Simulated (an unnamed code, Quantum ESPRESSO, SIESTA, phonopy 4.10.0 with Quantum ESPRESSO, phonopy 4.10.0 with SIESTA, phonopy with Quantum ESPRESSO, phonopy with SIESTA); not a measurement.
# Si3Sb (Pm-3m): what a setting does to phonons from forces

Wanted: convergence of finite-displacement phonons of Si3Sb (Pm-3m).

Calculated with Quantum ESPRESSO 7.5; DFT PBEsol, plane waves, GBRV ultrasoft pseudopotentials (first level).

This is a report of a sequence of runs, with most program output left out.

The structure was built from a prototype and need not be the compound's stable phase.

### 1. The starting structure

The structure is cubic, space group Pm-3m (No. 221). Conventional cell: a = 4.123 Å, b = 4.123 Å, c = 4.123 Å, α = 90.00°, β = 90.00°, γ = 90.00°. Sb has 12 Si at 2.92 Å nearest. Nearest to Si lie 4 Sb at 2.92 Å and 8 Si at 2.92 Å. Farther neighbours are not listed.

### 2. A probe with smearing

A cheap run with smearing and empty bands tells whether the crystal has a gap, which sets the smearing width and the k meshes later on.

This step: DFT PBEsol, scalar-relativistic, plane waves, PAW; PAW set soft_1 (unnamed code).

The input, input.yaml:

```yaml
crystal:
  lattice:
    - [4.12285472, 0.0, 0.0]
    - [0.0, 4.12285472, 0.0]
    - [0.0, 0.0, 4.12285472]
  atoms:
    - { symbol: Sb, position: [0.0, 0.0, 0.0] }
    - { symbol: Si, position: [0.0, 0.5, 0.5] }
    - { symbol: Si, position: [0.5, 0.0, 0.5] }
    - { symbol: Si, position: [0.5, 0.5, 0.0] }
kpoints:
  mp_grid: { grid: [4, 4, 4] }
hamiltonian:
  xc: pbesol
  pseudopotentials: { kind: paw, paw: { folder: soft_1 }, xc_functional: pbe }
scf:
  occupations: { method: gaussian, width: 0.1 }
output:
  forces: true
  stress: true
  eigenvalues: true
```

Started as:

```console
$ dft run input.yaml --threads 4 --pin off --max-ram 9216MiB --backend cpu --events-out ev --progress --plain --runs-dir out
```

Run time: 0.25 s. Hardware: 4 threads of AMD EPYC 9R45, shared host; peak memory 0.37 GiB.

Worked out from the results:

```yaml
pressure: 3.429 GPa
volume_per_atom: 17.52 Å³
gap_on_the_k_mesh: 0 eV
```

No gap opens on this mesh, so smearing is kept; the start stands at 3.4 GPa.

### 3. Relaxing the cell, Quantum ESPRESSO PBEsol

A level has its own equilibrium cell, which is sought here; levels that aren't relaxed below take the first one's cell. Plane waves with GBRV ultrasoft potentials: the basis doesn't move with the atoms and converges with the cutoff.

This step: DFT PBEsol, plane waves, GBRV ultrasoft pseudopotentials (Quantum ESPRESSO 7.5).

The input, relax.py:

```python
import os
import numpy as np
from ase.io import read, write
from ase.calculators.espresso import Espresso, EspressoProfile
from ase.constraints import FixSymmetry
from ase.optimize import BFGS
from ase.filters import FrechetCellFilter

def calculator(label):
    return Espresso(profile=EspressoProfile(command='mpirun -n 4 pw.x -nk 4', pseudo_dir=os.path.abspath('pseudo')), directory=label,
                    pseudopotentials={'Sb': 'Sb.upf', 'Si': 'Si.upf'}, kpts=(10, 10, 10),
                    input_data=dict(ecutwfc=54.0, ecutrho=324.0, occupations='smearing', smearing='fd', degauss=0.00735, conv_thr=1e-10,
                                    mixing_beta=0.7, electron_maxstep=200, tprnfor=True, tstress=True))

atoms = read('POSCAR')
atoms.set_constraint(FixSymmetry(atoms, symprec=1e-3))
atoms.calc = calculator('relax')
opt = BFGS(FrechetCellFilter(atoms), trajectory='relax.traj')
if not opt.run(fmax=0.002, steps=80):
    raise RuntimeError('relaxation not converged')
print('cell', atoms.cell.cellpar().round(4), 'volume per atom', round(atoms.get_volume() / len(atoms), 4))
```

The input, POSCAR:

```
Sb Si
 1.0000000000000000
     4.1228547200000003    0.0000000000000000    0.0000000000000000
     0.0000000000000000    4.1228547200000003    0.0000000000000000
     0.0000000000000000    0.0000000000000000    4.1228547200000003
 Sb  Si 
   1   3
Direct
  0.0000000000000000  0.0000000000000000  0.0000000000000000
  0.0000000000000000  0.5000000000000000  0.5000000000000000
  0.5000000000000000  0.0000000000000000  0.5000000000000000
  0.5000000000000000  0.5000000000000000  0.0000000000000000
```

Started as:

```console
$ python relax.py
```

Step by step:

| step | energy less that of the first step (eV) | volume (Å³) |
| --- | --- | --- |
| 1 | 0.0000 | 70.08 |
| 2 | -0.0018 | 70.24 |
| 3 | -0.0100 | 71.71 |
| 4 | -0.0100 | 71.77 |

| conventional cell, symmetrised | before | after | change |
| --- | --- | --- | --- |
| a (Å) | 4.123 | 4.156 | +0.8 % |
| b (Å) | 4.123 | 4.156 | +0.8 % |
| c (Å) | 4.123 | 4.156 | +0.8 % |
| volume (Å³/atom) | 17.52 | 17.94 | +2.4 % |

The relaxed structure:

```xyz
4
Lattice="4.1557 0.0000 0.0000 0.0000 4.1557 0.0000 0.0000 0.0000 4.1557" Properties=species:S:1:pos:R:3 pbc="T T T"
Sb    0.0000    0.0000    0.0000
Si    0.0000    2.0778    2.0778
Si    2.0778    0.0000    2.0778
Si    2.0778    2.0778    0.0000
```

Numbers from this step:

```yaml
volume_per_atom: 17.94 Å³
```

The cutoff is raised for this step, since the stress converges more slowly than the forces and a low one would shrink the cell.

### 4. Displaced cells, Quantum ESPRESSO PBEsol (own cell)

At the zone centre all cells move alike, so single atoms of the unit cell are moved, by 0.02 Å along the few directions that symmetry leaves unlike. A plane-wave run of another program serves as the yardstick of the series.

The input, forces.py:

```python
import os
import numpy as np
from ase.io import read, write
from ase.calculators.espresso import Espresso, EspressoProfile
from glob import glob

def calculator(label):
    return Espresso(profile=EspressoProfile(command='mpirun -n 4 pw.x -nk 4', pseudo_dir=os.path.abspath('pseudo')), directory=label,
                    pseudopotentials={'Sb': 'Sb.upf', 'Si': 'Si.upf'}, kpts=(10, 10, 10),
                    input_data=dict(ecutwfc=40.0, ecutrho=240.0, occupations='smearing', smearing='fd', degauss=0.00735, conv_thr=1e-10,
                                    mixing_beta=0.7, electron_maxstep=200, tprnfor=True, tstress=False))

forces = []
for name in sorted(glob('POSCAR-*')):
    atoms = read(name, format='vasp')
    atoms.calc = calculator(name.replace('POSCAR', 'disp'))
    forces.append(atoms.get_forces())
    print(name, 'energy', round(atoms.get_potential_energy(), 6), 'eV  largest force', round(float(abs(forces[-1]).max()), 5), 'eV/A', flush=True)
np.save('forces.npy', np.array(forces))
```

The input, POSCAR:

```
Sb Si
 1.0000000000000000
     4.1556879999999987    0.0000000000000000    0.0000000000000000
     0.0000000000000000    4.1556879999999987    0.0000000000000000
     0.0000000000000000    0.0000000000000000    4.1556879999999987
 Sb  Si 
   1   3
Direct
  0.0000000000000000  0.0000000000000000  0.0000000000000000
  0.0000000000000000  0.5000000000000000  0.5000000000000000
  0.5000000000000000  0.0000000000000000  0.5000000000000000
  0.5000000000000000  0.5000000000000000  0.0000000000000000
```

The input, displace.py:

```python
import phonopy
from phonopy.interface.calculator import read_crystal_structure, write_supercells_with_displacements

cell, info = read_crystal_structure('POSCAR', interface_mode='vasp')
ph = phonopy.Phonopy(cell, supercell_matrix=[1, 1, 1], primitive_matrix='P')
ph.generate_displacements(distance=0.02)
write_supercells_with_displacements('vasp', ph.supercell, ph.supercells_with_displacements)
ph.save('phonopy_disp.yaml')
print(len(ph.supercells_with_displacements), 'displaced supercells of', len(ph.supercell), 'atoms')
```

Started as:

```console
$ python displace.py
$ python forces.py
```

The largest force components lie between 0.030 and 0.058 eV/Å. The forces are taken at 40 Ry, well under the cutoff of the relaxation, so they carry a larger basis error.

### 5. From forces to phonons, Quantum ESPRESSO PBEsol (own cell)

Forces over shifts give the constants, symmetry fills in the rest, and the drift of the forces is removed so that the acoustic modes vanish at Γ.

The input, phonons.py:

```python
import numpy as np
import phonopy

ph = phonopy.load('phonopy_disp.yaml', produce_fc=False, is_nac=False)
f = np.load('forces.npy')
ph.forces = f - f.mean(axis=1, keepdims=True)
ph.produce_force_constants()
ph.symmetrize_force_constants()
ph.run_qpoints([[0, 0, 0]])
print('THz', np.round(ph.qpoints.frequencies[0], 3))
ph.set_irreps([0, 0, 0], degeneracy_tolerance=0.05)
ph.show_irreps()
```

Started as:

```console
$ python phonons.py
```

Numbers from this step:

| Item | Value |
| --- | --- |
| highest optical zone-centre mode (no LO-TO term) | 165.5 cm⁻¹ |
| lowest optical zone-centre mode | -149.2 cm⁻¹ |

No LO-TO term; unit eigenvectors of the mass-weighted matrix. Modes at Γ, with each element's share of the kinetic energy (negative means imaginary):

```
mode  frequency (cm⁻¹)  symmetry  Sb %  Si %
   1            -149.2       T1u     9    91
   2            -149.2       T1u    10    90
   3            -149.2       T1u    10    90
   4               0.0       T1u    59    41
   5               0.0       T1u    59    41
   6               0.0       T1u    59    41
   7              37.5       T2u     0   100
   8              37.5       T2u     0   100
   9              37.5       T2u     0   100
  10             165.5       T1u    31    69
  11             165.5       T1u    31    69
  12             165.5       T1u    31    69
```

Displacements in mode 3 (-149.2 cm⁻¹), the largest set to 1:
```
Sb1  0.00  0.00 -0.16
Si2  0.00  0.00 -0.15
Si3  0.00  0.02 -0.15
Si4  0.00  0.00  1.00
```

Displacements in mode 10 (165.5 cm⁻¹), the largest set to 1:
```
Sb1  0.00 -0.11 -0.46
Si2  0.00  0.25  1.00
Si3  0.00  0.00  1.00
Si4  0.00  0.25 -0.01
```

The lowest optical mode at Γ is imaginary, 149i cm⁻¹.

### 6. Forces on displaced atoms, basis TZP

Each added shell lets the density follow the moving atom better, at a higher cost. Strictly confined atomic orbitals (TZP) keep the basis small; forces then carry an error of the basis and a ripple from the real-space grid.

This step: DFT PBEsol, numerical atomic orbitals (TZP), PseudoDojo norm-conserving pseudopotentials converted to PSML (SIESTA 5.4.2).

The input, forces.py:

```python
import os
import numpy as np
from ase.io import read, write
from ase.units import Rydberg
from ase.calculators.siesta import Siesta
from ase.calculators.siesta.parameters import Species
from glob import glob

def calculator(label):
    return Siesta(label='siesta', directory=label, command='mpirun -n 4 siesta < PREFIX.fdf > PREFIX.out', xc='PBEsol', basis_set='TZP',
                  energy_shift=0.02 * Rydberg, mesh_cutoff=800 * Rydberg, spin='non-polarized', pseudo_path=os.path.abspath('pseudo'), symlink_pseudos=True,
                  species=[Species(symbol=e, basis_set='TZP', pseudopotential=e + '.psml') for e in ['Sb', 'Si']],
                  fdf_arguments={'kgrid.MonkhorstPack': ['10 0 0 0.0', '0 10 0 0.0', '0 0 10 0.0'], 'SCF.DM.Tolerance': 1e-6, 'MaxSCFIterations': 200, 'SCF.MustConverge': True,
                                 'ElectronicTemperature': '0.1 eV', 'SCF.Mixer.Weight': 0.2, 'SCF.Mixer.History': 8, 'Diag.ParallelOverK': True,
                                 'Grid.CellSampling': ['0.5 0.5 0.0', '0.5 0.0 0.5', '0.0 0.5 0.5']})

forces = []
for name in sorted(glob('POSCAR-*')):
    atoms = read(name, format='vasp')
    atoms.calc = calculator(name.replace('POSCAR', 'disp'))
    forces.append(atoms.get_forces())
    print(name, 'energy', round(atoms.get_potential_energy(), 6), 'eV  largest force', round(float(abs(forces[-1]).max()), 5), 'eV/A', flush=True)
np.save('forces.npy', np.array(forces))
```

POSCAR is that of step 4.

displace.py is that of step 4.

Started as:

```console
$ python displace.py
$ python forces.py
```

The largest force components lie between 0.039 and 0.084 eV/Å.

### 7. From forces to phonons, basis TZP

phonons.py is that of step 5.

Started as:

```console
$ python phonons.py
```

The highest optical mode goes from 166 cm⁻¹ in the first run to 192 cm⁻¹ in the same cell.

### 8. Side by side: Quantum ESPRESSO PBEsol GBRV ultrasoft 40 (own cell) and SIESTA PBEsol TZP

Both runs label their modes, so like is set beside like.

Numbers from this step:

* root-mean-square difference: 32.86 cm⁻¹
* largest difference: 49.59 cm⁻¹

Optical modes, paired by symmetry label. Frequencies side by side, by row:

```csv
q (reciprocal lattice),mode,Quantum ESPRESSO PBEsol GBRV ultrasoft 40 (own cell) (cm⁻¹),SIESTA PBEsol TZP (cm⁻¹)
0 0 0,1,-149.2,-140.7
0 0 0,2,-149.2,-140.7
0 0 0,3,-149.2,-140.7
0 0 0,7,37.48,87.07
0 0 0,8,37.48,87.07
0 0 0,9,37.48,87.07
0 0 0,10,165.5,192.1
0 0 0,11,165.5,192.1
0 0 0,12,165.5,192.1
```

The largest difference on the solved modes is 49.6 cm⁻¹, 30 % of the first level's highest frequency, on a mode that goes from 37 to 87 cm⁻¹.

### 9. Displaced cells, basis SZ

Strictly confined atomic orbitals (SZ) keep the basis small; forces then carry an error of the basis and a ripple from the real-space grid.

This step: DFT PBEsol, numerical atomic orbitals (SZ), PseudoDojo norm-conserving pseudopotentials converted to PSML (SIESTA 5.4.2).

forces.py: that of step 6 with these lines changed.

```diff
@@ -9,5 +9,5 @@
 def calculator(label):
-    return Siesta(label='siesta', directory=label, command='mpirun -n 4 siesta < PREFIX.fdf > PREFIX.out', xc='PBEsol', basis_set='TZP',
+    return Siesta(label='siesta', directory=label, command='mpirun -n 4 siesta < PREFIX.fdf > PREFIX.out', xc='PBEsol', basis_set='SZ',
                   energy_shift=0.02 * Rydberg, mesh_cutoff=800 * Rydberg, spin='non-polarized', pseudo_path=os.path.abspath('pseudo'), symlink_pseudos=True,
-                  species=[Species(symbol=e, basis_set='TZP', pseudopotential=e + '.psml') for e in ['Sb', 'Si']],
+                  species=[Species(symbol=e, basis_set='SZ', pseudopotential=e + '.psml') for e in ['Sb', 'Si']],
                   fdf_arguments={'kgrid.MonkhorstPack': ['10 0 0 0.0', '0 10 0 0.0', '0 0 10 0.0'], 'SCF.DM.Tolerance': 1e-6, 'MaxSCFIterations': 200, 'SCF.MustConverge': True,
```

POSCAR is that of step 6.

displace.py is that of step 6.

Started as:

```console
$ python displace.py
$ python forces.py
```

The largest force components lie between 0.072 and 0.14 eV/Å.

### 10. Force constants by phonopy, basis SZ

phonons.py is that of step 7.

Started as:

```console
$ python phonons.py
```

The highest optical mode goes from 166 cm⁻¹ in the first run to 305 cm⁻¹ in the same cell.

### 11. The two compared: Quantum ESPRESSO PBEsol GBRV ultrasoft 40 (own cell) and SIESTA PBEsol SZ

Numbers from this step:

| Quantity | Value |
| --- | --- |
| root-mean-square difference | 106.5 cm⁻¹ |
| largest difference | 139.7 cm⁻¹ |

Optical modes, paired by symmetry label. Frequencies side by side, by row:

| q (reciprocal lattice) | mode | Quantum ESPRESSO PBEsol GBRV ultrasoft 40 (own cell) (cm⁻¹) | SIESTA PBEsol SZ (cm⁻¹) |
| --- | --- | --- | --- |
| 0 0 0 | 1 | -149.2 | -88.9 |
| 0 0 0 | 2 | -149.2 | -88.9 |
| 0 0 0 | 3 | -149.2 | -88.9 |
| 0 0 0 | 7 | 37.48 | 141.8 |
| 0 0 0 | 8 | 37.48 | 141.8 |
| 0 0 0 | 9 | 37.48 | 141.8 |
| 0 0 0 | 10 | 165.5 | 305.3 |
| 0 0 0 | 11 | 165.5 | 305.3 |
| 0 0 0 | 12 | 165.5 | 305.3 |

The largest difference on the solved modes is 139.7 cm⁻¹, 84 % of the first level's highest frequency, on a mode that goes from 166 to 305 cm⁻¹.

### 12. Forces on displaced atoms, basis SZP

Strictly confined atomic orbitals (SZP) keep the basis small; forces then carry an error of the basis and a ripple from the real-space grid.

This step: DFT PBEsol, numerical atomic orbitals (SZP), PseudoDojo norm-conserving pseudopotentials converted to PSML (SIESTA 5.4.2).

forces.py: that of step 9 with these lines changed.

```diff
@@ -9,5 +9,5 @@
 def calculator(label):
-    return Siesta(label='siesta', directory=label, command='mpirun -n 4 siesta < PREFIX.fdf > PREFIX.out', xc='PBEsol', basis_set='SZ',
+    return Siesta(label='siesta', directory=label, command='mpirun -n 4 siesta < PREFIX.fdf > PREFIX.out', xc='PBEsol', basis_set='SZP',
                   energy_shift=0.02 * Rydberg, mesh_cutoff=800 * Rydberg, spin='non-polarized', pseudo_path=os.path.abspath('pseudo'), symlink_pseudos=True,
-                  species=[Species(symbol=e, basis_set='SZ', pseudopotential=e + '.psml') for e in ['Sb', 'Si']],
+                  species=[Species(symbol=e, basis_set='SZP', pseudopotential=e + '.psml') for e in ['Sb', 'Si']],
                   fdf_arguments={'kgrid.MonkhorstPack': ['10 0 0 0.0', '0 10 0 0.0', '0 0 10 0.0'], 'SCF.DM.Tolerance': 1e-6, 'MaxSCFIterations': 200, 'SCF.MustConverge': True,
```

POSCAR is that of step 9.

displace.py is that of step 9.

Started as:

```console
$ python displace.py
$ python forces.py
```

The largest force components lie between 0.062 and 0.14 eV/Å.

### 13. Force constants by phonopy, basis SZP

phonons.py is that of step 10.

Started as:

```console
$ python phonons.py
```

The highest optical mode goes from 166 cm⁻¹ in the first run to 260 cm⁻¹ in the same cell.

### 14. Side by side: Quantum ESPRESSO PBEsol GBRV ultrasoft 40 (own cell) and SIESTA PBEsol SZP

Worked out from the results:

| Property | Result |
| --- | --- |
| root-mean-square difference | 100.3 cm⁻¹ |
| largest difference | 127.1 cm⁻¹ |

Optical modes, paired by symmetry label. Frequencies side by side, by row:

| q (reciprocal lattice) | mode | Quantum ESPRESSO PBEsol GBRV ultrasoft 40 (own cell) (cm⁻¹) | SIESTA PBEsol SZP (cm⁻¹) |
| --- | --- | --- | --- |
| 0 0 0 | 1 | -149.2 | -78.3 |
| 0 0 0 | 2 | -149.2 | -78.3 |
| 0 0 0 | 3 | -149.2 | -78.3 |
| 0 0 0 | 7 | 37.48 | 164.6 |
| 0 0 0 | 8 | 37.48 | 164.6 |
| 0 0 0 | 9 | 37.48 | 164.6 |
| 0 0 0 | 10 | 165.5 | 260.3 |
| 0 0 0 | 11 | 165.5 | 260.3 |
| 0 0 0 | 12 | 165.5 | 260.3 |

The largest difference on the solved modes is 127.1 cm⁻¹, 77 % of the first level's highest frequency, on a mode that goes from 37 to 165 cm⁻¹.

### 15. Displaced cells, basis DZ

Strictly confined atomic orbitals (DZ) keep the basis small; forces then carry an error of the basis and a ripple from the real-space grid.

This step: DFT PBEsol, numerical atomic orbitals (DZ), PseudoDojo norm-conserving pseudopotentials converted to PSML (SIESTA 5.4.2).

forces.py: that of step 12 with these lines changed.

```diff
@@ -9,5 +9,5 @@
 def calculator(label):
-    return Siesta(label='siesta', directory=label, command='mpirun -n 4 siesta < PREFIX.fdf > PREFIX.out', xc='PBEsol', basis_set='SZP',
+    return Siesta(label='siesta', directory=label, command='mpirun -n 4 siesta < PREFIX.fdf > PREFIX.out', xc='PBEsol', basis_set='DZ',
                   energy_shift=0.02 * Rydberg, mesh_cutoff=800 * Rydberg, spin='non-polarized', pseudo_path=os.path.abspath('pseudo'), symlink_pseudos=True,
-                  species=[Species(symbol=e, basis_set='SZP', pseudopotential=e + '.psml') for e in ['Sb', 'Si']],
+                  species=[Species(symbol=e, basis_set='DZ', pseudopotential=e + '.psml') for e in ['Sb', 'Si']],
                   fdf_arguments={'kgrid.MonkhorstPack': ['10 0 0 0.0', '0 10 0 0.0', '0 0 10 0.0'], 'SCF.DM.Tolerance': 1e-6, 'MaxSCFIterations': 200, 'SCF.MustConverge': True,
```

POSCAR is that of step 12.

displace.py is that of step 12.

Started as:

```console
$ python displace.py
$ python forces.py
```

The largest force components lie between 0.080 and 0.17 eV/Å.

### 16. From forces to phonons, basis DZ

phonons.py is that of step 13.

Started as:

```console
$ python phonons.py
```

The highest optical mode goes from 166 cm⁻¹ in the first run to 318 cm⁻¹ in the same cell. The imaginary modes of the first level are gone.

### 17. Side by side: Quantum ESPRESSO PBEsol GBRV ultrasoft 40 (own cell) and SIESTA PBEsol DZ

Numbers from this step:

```yaml
root_mean_square_difference: 170.2 cm⁻¹
largest_difference: 201.1 cm⁻¹
```

Optical modes, paired by symmetry label. Frequencies side by side, by row:

```
q (reciprocal lattice)  mode  Quantum ESPRESSO PBEsol GBRV ultrasoft 40 (own cell) (cm⁻¹)  SIESTA PBEsol DZ (cm⁻¹)
                 0 0 0     1                                                       -149.2                    51.93
                 0 0 0     2                                                       -149.2                    51.93
                 0 0 0     3                                                       -149.2                    51.93
                 0 0 0     7                                                        37.48                    189.4
                 0 0 0     8                                                        37.48                    189.4
                 0 0 0     9                                                        37.48                    189.4
                 0 0 0    10                                                        165.5                    318.5
                 0 0 0    11                                                        165.5                    318.5
                 0 0 0    12                                                        165.5                    318.5
```

The largest difference on the solved modes is 201.1 cm⁻¹, 121 % of the first level's highest frequency, on a mode that goes from 149i to 52 cm⁻¹.

(Part 1 of 2 ends here.)

[Host names and launcher messages were left out of these logs when they were recorded.]

[Logs are printed without paths, hosts, clocks, repeated set-up lines and the standing remarks that a program may print on its own settings, such as how far it seeks lower states.]

[Hosts, paths, dates, database ids (printed as entryN), source tags and the programs' standing remarks are cut or masked in the printed files.]
